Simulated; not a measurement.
Records of electronic-structure calculations.

## Si (Fd-3m):C_Si (0), core-level shifts

The cell holds 64 atoms: 63 Si and 1 C. Its edges and angles: a = 10.940 Å, b = 10.940 Å, c = 10.940 Å, α = 90.0°, β = 90.0°, γ = 90.0°. It derives from Si (space group Fd-3m). Nearest the centre at fractional (0.500, 0.500, 0.500): C57 at 0.01 Å, Si61 at 2.03 Å, Si23 at 2.03 Å, Si38 at 2.04 Å, Si16 at 2.04 Å, Si58 at 3.77 Å, Si60 at 3.77 Å, Si59 at 3.77 Å.

* method: plane-wave PAW DFT, PBE; core-level binding energies by total-energy differences with a full core hole, atom by atom
* program: unnamed code
* settings: cutoff 420 eV, 1×1×1 k-mesh, smearing width 0.01 eV, host energy dense -635.809 eV/atom, host miss at planned k 0.103725 eV/atom, planned k 1x1x1 Gamma-centred, labelled Si_a: 0, C_b: 56, Si_c: 60, Si_d: 57, Si_e: 31, Si_f: 40, cell from the host's, relaxed in a run of its own
* cost: 1 run, 2.2 min in all on 4 threads of Arm Neoverse V1, shared host (the runs of this entry)
* notes: One k-point samples the zone, so gaps and level spacings can miss the band edges. Keep in mind: sampling at the zone centre alone can move energies of charged and open-shell states by tenths of an eV or more in cells of this size; PBE makes the gap too small and tends to spread out bound carriers.
* shift of Si 2p on Si61, 2.0 Å from the centre: +0.60 eV
* shift of Si 2p on Si58, 3.8 Å from the centre: +0.05 eV
* shift of Si 2p on Si32, 4.5 Å from the centre: -0.04 eV
* shift of Si 2p on Si41, 5.5 Å from the centre: -0.01 eV

The largest shift is +0.60 eV, on Si61: a higher binding energy, as for an atom that has lost valence charge or screens less. Total-energy differences hold the final-state screening. The far atom is only some ångströms off, so it stands for the bulk roughly; holes see their images.

[Hosts, paths, dates, database ids (printed as entryN), source tags and the programs' standing remarks are cut or masked in the printed files.]
